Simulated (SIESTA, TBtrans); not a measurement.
# 13 atomic layers of AlP(001), P-terminated, between Fe(100) leads (partly relaxed at zero bias, lead layers held): electron transport, part 2 of 4

Aim: how much does the transmission of 13 atomic layers of AlP(001), P-terminated, between Fe(100) leads (partly relaxed at zero bias, lead layers held) hang on the level of theory, and what does each level cost? The current runs along the third cell vector; the first and last atoms are layers of the leads.

SIESTA 5.4.2 and TBtrans 5.4.2; PBE, numerical atomic orbitals (DZP), PseudoDojo norm-conserving files converted to PSML; other levels are named step by step (the session's first sound run).

So far. Step 2 (Relaxation with the leads held): The path lists 10 of the run's 15 geometries, picked evenly, with step numbers rebuilt afterwards that can be off by one. Step 3 (Bulk run of the lead): SIESTA lists orbital radii in bohr. The longest on the lead's atoms, 6.58 bohr, is 3.48 Å, so two such orbitals overlap up to 6.96 Å; the nearest atoms of layers two apart are 10.11 Å apart. The projectors of the pseudopotentials let the Hamiltonian reach a little farther than the overlap.

### Step 4. The junction at zero bias, case PBE, DZP, periodic

This step: PBE, numerical atomic orbitals (DZP), PseudoDojo norm-conserving files converted to PSML; periodic run of the junction (SIESTA 5.4.2).

System of this step: 13 atomic layers of AlP(001), P-terminated, between Fe(100) leads as built, then partly relaxed. The cell holds 47 atoms: 34 Fe, 7 P and 6 Al. Its edges and angles: a = 4.002 Å, b = 4.002 Å, c = 41.661 Å, α = 90.0°, β = 90.0°, γ = 90.0°. Regions: left electrode layer, 12 atoms (12 Fe); scattering region, 23 atoms (10 Fe, 7 P and 6 Al); right electrode layer, 12 atoms (12 Fe). The structure's axis is c.

The junction runs as a periodic cell, and its Hamiltonian is saved for the transmission.

DEV.fdf

```
SystemLabel DEV
NumberOfAtoms 47
NumberOfSpecies 3
%block ChemicalSpeciesLabel
  1 26 Fe
  2 15 P
  3 13 Al
%endblock ChemicalSpeciesLabel
LatticeConstant 1.0 Ang
%block LatticeVectors
  4.002224 0.000000 0.000000
  0.000000 4.002224 0.000000
  0.000000 0.000000 41.660825
%endblock LatticeVectors
AtomicCoordinatesFormat Ang
%block AtomicCoordinatesAndAtomicSpecies
  0.000000 0.000000 0.707500 1
  2.001112 2.001112 0.707500 1
  2.001112 0.000000 2.122500 1
  0.000000 2.001112 2.122500 1
  0.000000 0.000000 3.537500 1
  2.001112 2.001112 3.537500 1
  2.001112 0.000000 4.952500 1
  0.000000 2.001112 4.952500 1
  0.000000 0.000000 6.367500 1
  2.001112 2.001112 6.367500 1
  2.001112 0.000000 7.782500 1
  0.000000 2.001112 7.782500 1
  0.000000 -0.000000 9.228246 1
  2.001112 2.001112 9.236173 1
  2.001112 0.000000 10.686308 1
  -0.000000 2.001112 10.622197 1
  0.000000 0.000000 11.754980 2
  2.001112 0.000000 13.291187 3
  2.001112 2.001112 14.657321 2
  0.000000 2.001112 16.036652 3
  -0.000000 -0.000000 17.405916 2
  2.001112 -0.000000 18.766748 3
  2.001112 2.001112 20.122673 2
  -0.000000 2.001112 21.479320 3
  -0.000000 0.000000 22.839676 2
  2.001112 -0.000000 24.209003 3
  2.001112 2.001112 25.586925 2
  -0.000000 2.001112 26.950588 3
  0.000001 0.000001 28.481957 2
  2.001119 -0.000008 29.601807 1
  0.000007 2.001104 29.539170 1
  -0.000009 0.000000 31.002391 1
  2.001032 2.001108 30.979790 1
  2.001049 0.000063 32.423991 1
  -0.000413 2.001626 32.433206 1
  0.000000 0.000000 33.878325 1
  2.001112 2.001112 33.878325 1
  2.001112 0.000000 35.293325 1
  0.000000 2.001112 35.293325 1
  0.000000 0.000000 36.708325 1
  2.001112 2.001112 36.708325 1
  2.001112 0.000000 38.123325 1
  0.000000 2.001112 38.123325 1
  0.000000 0.000000 39.538325 1
  2.001112 2.001112 39.538325 1
  2.001112 0.000000 40.953325 1
  0.000000 2.001112 40.953325 1
%endblock AtomicCoordinatesAndAtomicSpecies
%block DM.InitSpin
  1 2.50
  2 2.50
  3 2.50
  4 2.50
  5 2.50
  6 2.50
  7 2.50
  8 2.50
  9 2.50
  10 2.50
  11 2.50
  12 2.50
  13 2.50
  14 2.50
  15 2.50
  16 2.50
  30 2.50
  31 2.50
  32 2.50
  33 2.50
  34 2.50
  35 2.50
  36 2.50
  37 2.50
  38 2.50
  39 2.50
  40 2.50
  41 2.50
  42 2.50
  43 2.50
  44 2.50
  45 2.50
  46 2.50
  47 2.50
%endblock DM.InitSpin
XC.Functional GGA
XC.Authors PBE
PAO.BasisSize DZP
PAO.EnergyShift 0.01 Ry
PAO.SplitNorm 0.15
Mesh.Cutoff 300 Ry
ElectronicTemperature 300 K
Spin polarized
MaxSCFIterations 200
SCF.MustConverge true
SCF.DM.Tolerance 0.0001
SCF.H.Tolerance 0.001 eV
SCF.Mixer.Method Pulay
SCF.Mixer.Weight 0.05
SCF.Mixer.History 10
WriteMullikenPop 1
%block kgrid.MonkhorstPack
  6 0 0 0.0
  0 6 0 0.0
  0 0 2 0.0
%endblock kgrid.MonkhorstPack
%block TS.Elecs
  Left
  Right
%endblock TS.Elecs
%block TS.Elec.Left
  HS ELEC.TSHS
  DM-init bulk
  chemical-potential Left
  semi-inf-direction -A3
  electrode-position 1
  bulk true
  Eta 0.0001 eV
  Out-of-core true
  tbt.Out-of-core false
%endblock TS.Elec.Left
%block TS.Elec.Right
  HS ELEC.TSHS
  DM-init bulk
  chemical-potential Right
  semi-inf-direction +A3
  electrode-position end -1
  bulk true
  Eta 0.0001 eV
  Out-of-core true
  tbt.Out-of-core false
%endblock TS.Elec.Right
%block TS.ChemPots
  Left
  Right
%endblock TS.ChemPots
%block TS.ChemPot.Left
  mu V/2
  contour.eq
    begin
      C-Left
      T-Left
    end
%endblock TS.ChemPot.Left
%block TS.Contour.C-Left
  part circle
  from -110.0 eV + V/2 to -10 kT + V/2
  points 40
  method g-legendre
%endblock TS.Contour.C-Left
%block TS.Contour.T-Left
  part tail
  from prev to inf
  points 10
  method g-fermi
%endblock TS.Contour.T-Left
%block TS.ChemPot.Right
  mu -V/2
  contour.eq
    begin
      C-Right
      T-Right
    end
%endblock TS.ChemPot.Right
%block TS.Contour.C-Right
  part circle
  from -110.0 eV - V/2 to -10 kT - V/2
  points 40
  method g-legendre
%endblock TS.Contour.C-Right
%block TS.Contour.T-Right
  part tail
  from prev to inf
  points 10
  method g-fermi
%endblock TS.Contour.T-Right
TS.Elecs.Neglect.Principal true
TS.Contours.Eq.Pole 2.5 eV
%block TS.Contours.nEq
  neq
%endblock TS.Contours.nEq
%block TS.Contour.nEq.neq
  part line
  from -|V|/2 - 5 kT to |V|/2 + 5 kT
  delta 0.02 eV
  method mid-rule
%endblock TS.Contour.nEq.neq
Diag.ParallelOverK true
SaveElectrostaticPotential true
DM.UseSaveDM true
SolutionMethod diagon
TS.HS.Save true
```

Launch:

```
$ OMP_NUM_THREADS=1 mpirun -n 4 siesta DEV.fdf > periodic.scf0.out
```

Output:

```text
[set-up: chosen lines alone; mixer, timer, moment and ruler lines and repeats of a warning are left out throughout]
                           *  WELCOME TO SIESTA  *
reinit: Reading from file DEV.fdf
reinit: System Label: DEV
Semicore shell(s) with  8 electrons included in the valence for Fe
# WARNING: This information might be incomplete!
siesta: System type = bulk
initatomlists: Number of atoms, orbitals, and projectors:     47   815   846
redata: Spin configuration                          = collinear
redata: Mesh Cutoff                                 =   300.0000 Ry
redata: Max. number of SCF Iter                     =      200
Total number of electrons:   597.000000
siesta: k-grid: Number of k-points = 46
Attempting to read DM from file... Failed...
InitMesh: MESH = 48 x 48 x 450 = 1036800
InitMesh: Mesh cutoff (required, used) =   300.000   322.457 Ry
[...]
iscf     Eharris(eV)        E_KS(eV)     FreeEng(eV)     dDmax    Ef(eV) dHmax(eV)
   scf:    1  -115929.881721  -117105.998074  -117106.094885  0.823383 -2.370462134.493299
   scf:    2   133809.832076   -37063.427676   -37063.520534  0.946862 -4.928071**********
   scf:    3   -75730.425314  -113622.563356  -113622.668164  0.985767 -2.981930497.577879
   scf:    4  -117826.926333  -117409.815569  -117409.895534  0.508764 -3.038684 79.962942
   scf:    5  -117351.819537  -117459.581837  -117459.651051  0.112343 -3.121977 86.969616
   scf:    6  -117550.904685  -117548.591584  -117548.658629  0.050431 -3.144088 33.841658
   scf:    7  -117516.683408  -117577.019553  -117577.102449  0.143476 -3.711753 38.431567
   scf:    8  -117592.184987  -117592.149594  -117592.234592  0.065521 -3.824970 23.894134
   scf:    9  -117624.657949  -117617.510981  -117617.589913  0.084540 -3.986506  5.199071
   scf:   10  -117605.392783  -117619.939891  -117620.024178  0.078819 -4.419027 17.097003
   scf:   11  -117630.724143  -117626.165031  -117626.253554  0.030436 -4.448415  8.868358
   scf:   12  -117627.875118  -117629.529343  -117629.620290  0.044229 -4.422842  3.430438
[... 69 further cycles ...]
   scf:   82  -117630.209404  -117630.209411  -117630.292637  0.000043 -4.438182  0.002516
   scf:   83  -117630.209402  -117630.209407  -117630.292636  0.000024 -4.438184  0.002565
   scf:   84  -117630.209421  -117630.209414  -117630.292637  0.000048 -4.438182  0.002560
   scf:   85  -117630.209462  -117630.209438  -117630.292640  0.000191 -4.438163  0.002438
   scf:   86  -117630.209467  -117630.209452  -117630.292643  0.000220 -4.438143  0.002270
   scf:   87  -117630.209568  -117630.209509  -117630.292649  0.000421 -4.438114  0.001846
   scf:   88  -117630.209713  -117630.209607  -117630.292657  0.000676 -4.438088  0.002352
   scf:   89  -117630.209693  -117630.209649  -117630.292659  0.000251 -4.438083  0.001223
   scf:   90  -117630.209688  -117630.209668  -117630.292661  0.000198 -4.438070  0.001410
   scf:   91  -117630.209776  -117630.209721  -117630.292662  0.000305 -4.438076  0.001119
   scf:   92  -117630.209797  -117630.209758  -117630.292664  0.000299 -4.438086  0.000833
   scf:   93  -117630.209761  -117630.209760  -117630.292664  0.000049 -4.438091  0.000718
SCF Convergence by DM+H criterion
max |DM_out - DM_in|         :     0.0000493498
max |H_out - H_in|      (eV) :     0.0007176631
SCF cycle converged after 93 iterations
[...]
siesta: E_KS(eV) =          -117630.2098
[...]
Max    0.253292    constrained
[...]
[... cut ...]
[...]
siesta: Final energy (eV):
siesta:  Band Struct. =  -20205.411974
siesta:       Kinetic =   53929.589227
siesta:       Hartree =  808134.755715
siesta:         Edftu =       0.000000
siesta:       Eso     =       0.000000
siesta:    Ext. field =       0.000000
siesta:         Exch. =  -16066.454402
siesta:         Corr. =    -957.537310
siesta:     Bulk bias =       0.000000
siesta:   Exch.-corr. =  -17023.991713
siesta:  Ion-electron =-1673281.403336
siesta:       Ion-ion =  710610.840347
siesta:       Ekinion =       0.000000
siesta: D3 dispersion =       0.000000
siesta:         Total = -117630.209760
siesta:         Fermi =      -4.438091
[...]
WARNING: BASIS_ENTHALPY and BASIS_HARRIS_ENTHALPY files are deprecated. They will be removed in future releases.
[...]
Job completed
Job completed
```

Run time: 65 min. Hardware: 4 MPI ranks of Arm Neoverse V2, shared host; peak memory 2 GiB.

Numbers from this step:

| Property | Result |
| --- | --- |
| free energy | -117630.2927 eV |
| Fermi energy | -4.438 eV |
| orbitals | 815 |

Mulliken moment by element, in μB:

| element | atoms | mean | spread (r.m.s.) | least | largest |
| --- | --- | --- | --- | --- | --- |
| Fe | 34 | 2.22 | 0.17 | 1.57 | 2.40 |
| P | 7 | -0.03 | 0.04 | -0.10 | 0.00 |
| Al | 6 | -0.02 | 0.02 | -0.04 | 0.00 |

The atoms farthest from the mean of their element:

```
atom        x, y, z (Å)  Mulliken moment (μB)
Fe31  0.00, 2.00, 29.54                  1.57
Fe15  2.00, 0.00, 10.69                  1.66
Fe34  2.00, 0.00, 32.42                  2.40
Fe13   0.00, 0.00, 9.23                  2.38
Fe32  0.00, 0.00, 31.00                  2.37
Fe35  0.00, 2.00, 32.43                  2.37
Fe12   0.00, 2.00, 7.78                  2.37
Fe14   2.00, 2.00, 9.24                  2.35
```

This run is periodic; the leads' self-energies come in only at the next step.

(Continued in part 3 of 4.)

[Logs are printed without paths, hosts, clocks, repeated set-up lines and the standing remarks that a program may print on its own settings, such as how far it seeks lower states.]

[Hosts, paths, dates, database ids (printed as entryN), source tags and the programs' standing remarks are cut or masked in the printed files.]

[The hand estimate by Mott's formula is printed only where it lies within 25 % of the full integral.]
